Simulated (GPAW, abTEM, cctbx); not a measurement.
## SnPt: the scripts behind a bonding study

Short scripts, each with its output. The structure was built from the NiAs structure type, with a starting volume within about 10 % of a database entry's, and then relaxed; it need not be the stable form.

### 1. Relax the structure

```text
cell
1.0
     3.921317293    0.000000000    0.000000000
    -1.960658646    3.395960392    0.000000000
     0.000000000    0.000000000    5.775335169
Sn Pt
2 2
Direct
0.000000000 0.000000000 0.000000000
0.000000000 0.000000000 0.500000000
0.333333333 0.666666667 0.250000000
0.666666667 0.333333333 0.750000000
```

```python
from ase.constraints import FixSymmetry
from ase.filters import FrechetCellFilter
from ase.io import read, write
from ase.optimize import BFGS
from ase.parallel import parprint
from gpaw import GPAW, PW, FermiDirac

atoms = read("start.vasp")
atoms.set_constraint(FixSymmetry(atoms))
atoms.calc = GPAW(mode=PW(570), xc="PBE", kpts={"size": (6, 6, 3), "gamma": True},
                 occupations=FermiDirac(0.1), maxiter=120, symmetry={"tolerance": 1e-5}, txt="relax.txt")
BFGS(FrechetCellFilter(atoms), maxstep=0.15).run(fmax=0.03, steps=40)
parprint("cell  %.4f %.4f %.4f  %.2f %.2f %.2f" % tuple(atoms.cell.cellpar()))
parprint("volume %.3f A^3, largest force %.3f eV/A, largest stress %.2f GPa" % (atoms.get_volume(), abs(atoms.get_forces()).max(), 160.218 * abs(atoms.get_stress()).max()))
atoms.set_constraint()
write("relaxed.vasp", atoms, direct=True)
```

```console
$ OMP_NUM_THREADS=1 mpirun -n 4 gpaw python run.py > gpaw.log
```

```text
      Step        Energy          fmax
BFGS:    0      -21.394168        2.843407
BFGS:    1      -21.550811        2.425705
BFGS:    2      -21.869494        1.104433
BFGS:    3      -21.921522        0.569619
BFGS:    4      -21.941216        0.641926
BFGS:    5      -21.986924        0.772679
BFGS:    6      -22.047766        0.753333
BFGS:    7      -22.113027        0.510292
BFGS:    8      -22.149277        0.197277
BFGS:    9      -22.152340        0.025510
cell  3.7888 3.7888 6.7861  90.00 90.00 120.00
volume 84.363 A^3, largest force 0.000 eV/A, largest stress 0.19 GPa
```

Time: 3.1 min on 4 cores of Arm Neoverse N1 (shared host), peak memory 0.99 GiB.

### 2. Build the all-electron density and subtract free atoms

```text
cell
1.0
     3.788797280    0.000000000    0.000000000
    -1.894398640    3.281194690    0.000000000
     0.000000000    0.000000000    6.786075620
Pt Sn
2 2
Direct
0.333333330 0.666666670 0.250000000
0.666666670 0.333333330 0.750000000
0.000000000 0.000000000 0.000000000
0.000000000 0.000000000 0.500000000
```

```python
import numpy as np
from ase.io import read
from ase.units import Bohr
from gpaw import GPAW, PW, FermiDirac
from gpaw.calculator import GPAW as OldGPAW
from gpaw.mpi import serial_comm, world
from scipy.special import erfc
from scipy.spatial import cKDTree

atoms = read("cell.vasp")
atoms.calc = GPAW(mode=PW(450), xc="PBE", kpts={"size": (7, 7, 4), "gamma": True},
                 occupations=FermiDirac(0.1), maxiter=120, symmetry={"tolerance": 1e-5}, txt="scf.txt")
atoms.get_potential_energy()
rho = atoms.calc.get_all_electron_density(gridrefinement=2)
moments = atoms.get_magnetic_moments() if atoms.calc.get_number_of_spins() == 2 else np.zeros(len(atoms))
total = atoms.get_magnetic_moment() if moments.any() else 0.0
if world.rank == 0:
    free = OldGPAW(mode=PW(450), xc="PBE", txt=None, communicator=serial_comm)
    neutral = atoms.copy()
    neutral.set_initial_magnetic_moments(None)
    free.initialize(neutral)
    free.set_positions(neutral)
    drho = rho - free.get_all_electron_density(gridrefinement=2)
    # GPAW starts from confined atoms: exchange their smooth part for that of the datasets' free atoms
    h = np.stack(np.meshgrid(*[np.fft.fftfreq(n, 1 / n) for n in drho.shape], indexing="ij"), -1)
    gabs = np.linalg.norm(h @ atoms.cell.reciprocal(), axis=-1)
    tails = np.fft.fftn(free.get_pseudo_density(gridrefinement=2))
    g, form, v0 = np.linspace(0, gabs.max(), 1500), {}, 0
    for e in set(atoms.symbols):
        idx = atoms.symbols.search(e)
        d = free.setups[idx[0]].data
        r, w = d.rgd.r_g * Bohr, d.rgd.r_g**2 * d.rgd.dr_g
        j0 = np.sinc(2 * g[:, None] * r)
        smooth = sum(f * p**2 for f, p in zip(d.f_j, d.phit_jg)) + np.sqrt(4 * np.pi) * d.nct_g
        full = sum(f * p**2 for f, p in zip(d.f_j, d.phi_jg)) + np.sqrt(4 * np.pi) * d.nc_g
        phase = sum(np.exp(-2j * np.pi * h @ s) for s in atoms.get_scaled_positions()[idx])
        tails -= np.interp(gabs, g, j0 @ (smooth * w)) * phase * drho.size / atoms.get_volume()
        form[e] = j0 @ (full * w)
        v0 += 2 * np.pi / 3 * 14.3996 * (full * w * r**2).sum() * len(idx)  # V A^3
    tails *= 0.5 * erfc((gabs - 1.8) / 0.25)  # the tails differ at long wavelengths alone
    drho += np.fft.ifftn(tails).real  # crystal minus superposed spherical free atoms
    np.save("drho.npy", drho)
    dv = atoms.get_volume() / drho.size
    print("grid", drho.shape, " electrons %.3f" % (rho.sum() * dv), " moved by bonding %.3f e" % (abs(drho).sum() * dv / 2))
    pts = np.indices(drho.shape).reshape(3, -1).T / drho.shape @ atoms.cell
    shifts = (np.indices((3, 3, 3)).reshape(3, -1).T - 1) @ atoms.cell
    images = (atoms.positions[None] + shifts[:, None]).reshape(-1, 3)
    dist, idx = cKDTree(images).query(pts, k=4)
    out = drho.ravel()[dist[:, 0] > 0.5]
    print("deformation density beyond 0.5 A of the nuclei: max %.3f, min %.3f e/A^3" % (out.max(), out.min()))
    tie = dist < dist[:, :1] + 1e-4
    q = -np.bincount((idx % len(atoms))[tie], (drho.ravel()[:, None] / tie.sum(1, keepdims=True) * tie)[tie], len(atoms)) * dv
    print("atom        x       y       z   Voronoi charge  moment")
    for a, s, c, m in zip(atoms, atoms.get_scaled_positions(), q, moments):
        print("%-2s%-3d %7.4f %7.4f %7.4f %10.3f %10.2f" % (a.symbol, a.index + 1, *s, c, m))
    np.savez("free.npz", g=g, **form)
    print("mean inner potential of superposed free atoms %.3f V" % (v0 / atoms.get_volume()))
    print("total magnetic moment %.3f muB" % total)
```

```console
$ OMP_NUM_THREADS=1 mpirun -n 4 gpaw python run.py > gpaw.log
```

```text
grid (40, 40, 70)  electrons 256.000  moved by bonding 0.871 e
deformation density beyond 0.5 A of the nuclei: max 0.070, min -0.213 e/A^3
atom        x       y       z   Voronoi charge  moment
Pt1    0.3333  0.6667  0.2500     -0.104       0.00
Pt2    0.6667  0.3333  0.7500     -0.104       0.00
Sn3    0.0000  0.0000  0.0000      0.104       0.00
Sn4    0.0000  0.0000  0.5000      0.104       0.00
mean inner potential of superposed free atoms 24.642 V
total magnetic moment 0.000 muB
```

Time: 26 s.

### 3. Fourier-transform the difference

```python
from cctbx import adptbx, crystal, miller, xray
from cctbx.eltbx import tiny_pse
import numpy as np

cs = crystal.symmetry(unit_cell=(3.7888, 3.7888, 6.7861, 90, 90, 120), space_group_symbol='Hall: -P 6c 2c')  # P6_3/mmc
atoms = [  # label, site, U (iso, or U11 U22 U33 U12 U13 U23 in A^2), occupancy
    ("Pt1", (1/3, 2/3, 0.25), 0.0000, 1),
    ("Sn1", (0, 0, 0), 0.0000, 1),
]
xs = xray.structure(crystal_symmetry=cs)
for label, site, u, occ in atoms:
    u = adptbx.u_cif_as_u_star(cs.unit_cell(), u) if isinstance(u, tuple) else u
    xs.add_scatterer(xray.scatterer(label, site=site, u=u, occupancy=occ))
xs.scattering_type_registry(table="wk1995")
drho = np.load("drho.npy")
T = np.array([[1, 0, 0], [0, 1, 0], [0, 0, 1]])  # conventional axes in terms of the primitive ones
dF = np.fft.ifftn(drho) * 84.36301  # electrons a conventional cell, indexed by primitive hkl
ms = miller.build_set(cs, anomalous_flag=False, d_min=0.9).sort("resolution")
iam = ms.structure_factors_from_scatterers(xs, algorithm="direct").f_calc()
p1 = xs.expand_to_p1()
z = np.array([tiny_pse.table(sc.scattering_type).atomic_number() for sc in p1.scatterers()])
x = np.array(p1.sites_frac())
free = np.load("free.npz")
print("static structure factors of the conventional cell: F in electrons, V (Mott-Bethe) in volts")
print("   h  k  l      d  |F| table  |F| free   |F| DFT   change   |V| free  |V| DFT  change %")
for h, d, table in list(zip(ms.indices(), ms.d_spacings().data(), iam.data()))[:16]:
    df = dF[tuple(np.rint(np.linalg.solve(T, h)).astype(int))]
    phase = np.exp(2j * np.pi * x @ h)
    f = sum(np.interp(1 / d, free["g"], free[sc.scattering_type]) * p for sc, p in zip(p1.scatterers(), phase))
    fz = (z * phase).sum()
    c = 14.3996 * d * d / (np.pi * cs.unit_cell().volume())
    v0, v1 = abs(fz - f) * c, abs(fz - f - df) * c
    print("%4d%3d%3d %7.4f %9.3f %9.3f %9.3f %8.3f %9.3f %8.3f %8s" % (h + (d, abs(table), abs(f), abs(f + df), abs(f + df) - abs(f), v0, v1, "%.1f" % (100 * (v1 / v0 - 1)) if v0 > 0.02 else "-")))
```

```console
$ python run.py
```

```text
static structure factors of the conventional cell: F in electrons, V (Mott-Bethe) in volts
   h  k  l      d  |F| table  |F| free   |F| DFT   change   |V| free  |V| DFT  change %
   0  0  2  3.3930    54.160    54.016    54.103    0.088     1.241    1.186     -4.4
   1  0  0  3.2812    16.178    16.260    16.214   -0.047     3.357    3.385      0.8
   1  0  1  2.9540   119.130   119.051   118.981   -0.070     7.609    7.642      0.4
   1  0  2  2.3587   144.530   144.478   144.209   -0.269    10.133   10.214      0.8
   1  1  0  1.8944   195.932   195.777   195.477   -0.300    11.742   11.801      0.5
   1  0  3  1.8624   105.528   105.420   105.192   -0.228     5.593    5.636      0.8
   0  0  4  1.6965   188.107   187.921   187.762   -0.159    10.646   10.671      0.2
   1  1  2  1.6541    47.538    47.438    47.228   -0.209     1.273    1.304      2.4
   2  0  0  1.6406    10.828    10.856    10.824   -0.031     1.630    1.634      0.3
   2  0  1  1.5947    99.836    99.709    99.462   -0.247     4.890    4.924      0.7
   1  0  4  1.5070    10.014    10.036    10.102    0.066     1.476    1.468     -0.6
   2  0  2  1.4770   121.627   121.512   121.610    0.099     6.695    6.684     -0.2
   2  0  3  1.3281    92.475    92.394    92.440    0.047     4.092    4.088     -0.1
   1  1  4  1.2638   164.775   164.681   164.784    0.103     7.924    7.916     -0.1
   1  0  5  1.2542    90.050    89.998    90.085    0.087     3.854    3.847     -0.2
   2  1  0  1.2402     8.043     8.045     8.114    0.069     1.166    1.160     -0.5
```

Time: 0.44 s on 1 core of Arm Neoverse N1 (shared host), peak memory 0.08 GiB.

### 4. Rock the beam across one reflection

```python
import abtem
import numpy as np
from ase.build import make_supercell
from ase.io import read

abtem.config.set({"dask.lazy": False, "fft": "fftw", "diagnostics.progress_bar": False})
M = [[0, 1, 0], [0, 0, 1], [2, 1, 0]]  # rows: x, y and beam direction in the primitive cell's axes
unit = make_supercell(read("cell.vasp"), M)
unit.set_cell(list(unit.cell.lengths()) + [90, 90, 90], scale_atoms=True)
unit.positions[:, 2] += 0.5469  # keeps atomic planes off the slice boundaries
unit.wrap()
slab = unit * (1, 1, 76)
print(slab.get_chemical_formula(), "| box %.2f x %.2f x %.2f A" % tuple(slab.cell.lengths()))

# change of the potential by bonding, from the DFT deformation density (Poisson's equation term by term)
drho = np.load("drho.npy")
prim = read("cell.vasp")
h = np.stack(np.meshgrid(*[np.fft.fftfreq(n, 1 / n) for n in drho.shape], indexing="ij"), -1).reshape(-1, 3).astype(int)
g2 = ((h @ prim.cell.reciprocal()) ** 2).sum(1)
keep = (g2 > 0) & (g2 < 2.5**2)
shape = (85, 151, 42)
vg = np.zeros(shape, complex)
hm = h[keep] @ np.array(M).T
move = np.exp(-2j * np.pi * hm[:, 2] * (0.5469 / unit.cell[2, 2] - 0.5 / shape[2]))  # the same shift, sampled at mid-points
vg[tuple(hm.T % np.array(shape)[:, None])] = -14.3996 / np.pi * (np.fft.fftn(drho).ravel() / drho.size)[keep] / g2[keep] * move
dV = np.fft.ifftn(vg).real * vg.size
dV = dV.reshape(85, 151, 6, 7).mean(3) * unit.cell[2, 2] / 6  # V A, projected in each slice
dV = np.tile(dV.transpose(2, 0, 1), (76, 1, 1))


def build(atoms):
    p = abtem.Potential(atoms, gpts=(85, 151), slice_thickness=[slab.cell[2, 2] / 456] * 456,
                        parametrization="lobato", projection="infinite", exit_planes=114).build()
    p.array[:] += BONDING * dV
    return p


def potentials():
    yield build(slab)  # atoms at rest


for label, BONDING in (("IAM", 0.0), ("DFT", 1.0)):
    print("=====", label)
    potential = build(slab)
    print("grid", potential.gpts, "slices", potential.num_slices)
    thickness = potential.exit_thicknesses
    h = np.array(M) @ np.linalg.solve(np.array([[1, 0, 0], [0, 1, 0], [0, 0, 1]]), [0, 0, 2])
    ix, iy = round(h[0]) * 1, round(h[1]) * 1
    gxy = h[:2] / unit.cell.lengths()[:2]
    along = gxy / np.hypot(*gxy)
    across = np.array([-along[1], along[0]])
    bragg = 500 * abtem.PlaneWave(energy=100000).wavelength * np.hypot(*gxy)
    print("Bragg angle %.3f mrad; beam tilted 37 mrad off the zone axis across the row" % bragg)
    print("dark-field intensity of 0 0 2 against tilt along the row, in Bragg angles")
    print("  t (A)" + "".join("%8.2f" % s for s in [0.2, 0.4, 0.6, 0.8, 1.0, 1.2, 1.4, 1.6, 1.8, 2.0, 2.2, 2.4, 2.6]))
    rows = []
    row = [(n * ix, n * iy) for n in range(-8, 9)]
    for s in [0.2, 0.4, 0.6, 0.8, 1.0, 1.2, 1.4, 1.6, 1.8, 2.0, 2.2, 2.4, 2.6]:
        tilt = -s * bragg * along + 37 * across
        dp = abtem.PlaneWave(energy=100000, tilt=tuple(tilt)).multislice(potential).diffraction_patterns(max_angle="valid").array
        rows.append(dp[:, dp.shape[1] // 2 + ix, dp.shape[2] // 2 + iy])
        if s == 1.0:
            cx, cy = dp.shape[1] // 2, dp.shape[2] // 2
            share = sum(dp[:, cx + i, cy + j] for i, j in row if abs(i) < cx and abs(j) < cy) / dp.sum(axis=(1, 2))
            total = dp.sum(axis=(1, 2))
    for t, a in list(zip(thickness, np.array(rows).T))[1:]:
        print("%7.1f" % t + "".join("%8.4f" % v for v in a))
    print("at the Bragg tilt, share in the row:", share[1:].round(3).tolist(), "total:", total[1:].round(3).tolist())
```

```console
$ python run.py
```

```text
Pt304Sn304 | box 3.79 x 6.79 x 498.74 A
===== IAM
grid (85, 151) slices 456
Bragg angle 5.454 mrad; beam tilted 37 mrad off the zone axis across the row
dark-field intensity of 0 0 2 against tilt along the row, in Bragg angles
  t (A)    0.20    0.40    0.60    0.80    1.00    1.20    1.40    1.60    1.80    2.00    2.20    2.40    2.60
  124.7  0.0062  0.0073  0.0087  0.0088  0.0087  0.0081  0.0075  0.0057  0.0043  0.0035  0.0030  0.0028  0.0024
  249.4  0.0112  0.0119  0.0226  0.0240  0.0177  0.0237  0.0190  0.0070  0.0078  0.0084  0.0063  0.0050  0.0041
  374.1  0.0137  0.0153  0.0312  0.0234  0.0106  0.0214  0.0355  0.0125  0.0125  0.0162  0.0051  0.0107  0.0114
  498.7  0.0147  0.0202  0.0277  0.0272  0.0031  0.0279  0.0293  0.0194  0.0111  0.0291  0.0022  0.0126  0.0075
at the Bragg tilt, share in the row: [0.5519999861717224, 0.375, 0.20100000500679016, 0.10700000077486038] total: [0.9810000061988831, 0.9620000123977661, 0.9129999876022339, 0.8840000033378601]
===== DFT
grid (85, 151) slices 456
Bragg angle 5.454 mrad; beam tilted 37 mrad off the zone axis across the row
dark-field intensity of 0 0 2 against tilt along the row, in Bragg angles
  t (A)    0.20    0.40    0.60    0.80    1.00    1.20    1.40    1.60    1.80    2.00    2.20    2.40    2.60
  124.7  0.0055  0.0064  0.0076  0.0077  0.0075  0.0070  0.0065  0.0050  0.0038  0.0031  0.0026  0.0024  0.0022
  249.4  0.0110  0.0109  0.0201  0.0211  0.0152  0.0207  0.0165  0.0061  0.0079  0.0082  0.0059  0.0042  0.0033
  374.1  0.0139  0.0136  0.0264  0.0200  0.0091  0.0182  0.0304  0.0106  0.0127  0.0161  0.0050  0.0088  0.0099
  498.7  0.0150  0.0169  0.0232  0.0248  0.0031  0.0254  0.0247  0.0158  0.0115  0.0273  0.0027  0.0110  0.0064
at the Bragg tilt, share in the row: [0.5519999861717224, 0.37599998712539673, 0.1979999989271164, 0.10700000077486038] total: [0.9810000061988831, 0.9620000123977661, 0.9129999876022339, 0.8840000033378601]
```

Time: 53 s.

[Outputs are excerpts: Python notices, other lines and further rows are left out; steps that failed or that the build refused (PBEsol, TPSS) are not shown.]

[Logs are printed without paths, hosts, clocks, repeated set-up lines and the standing remarks that a program may print on its own settings, such as how far it seeks lower states.]
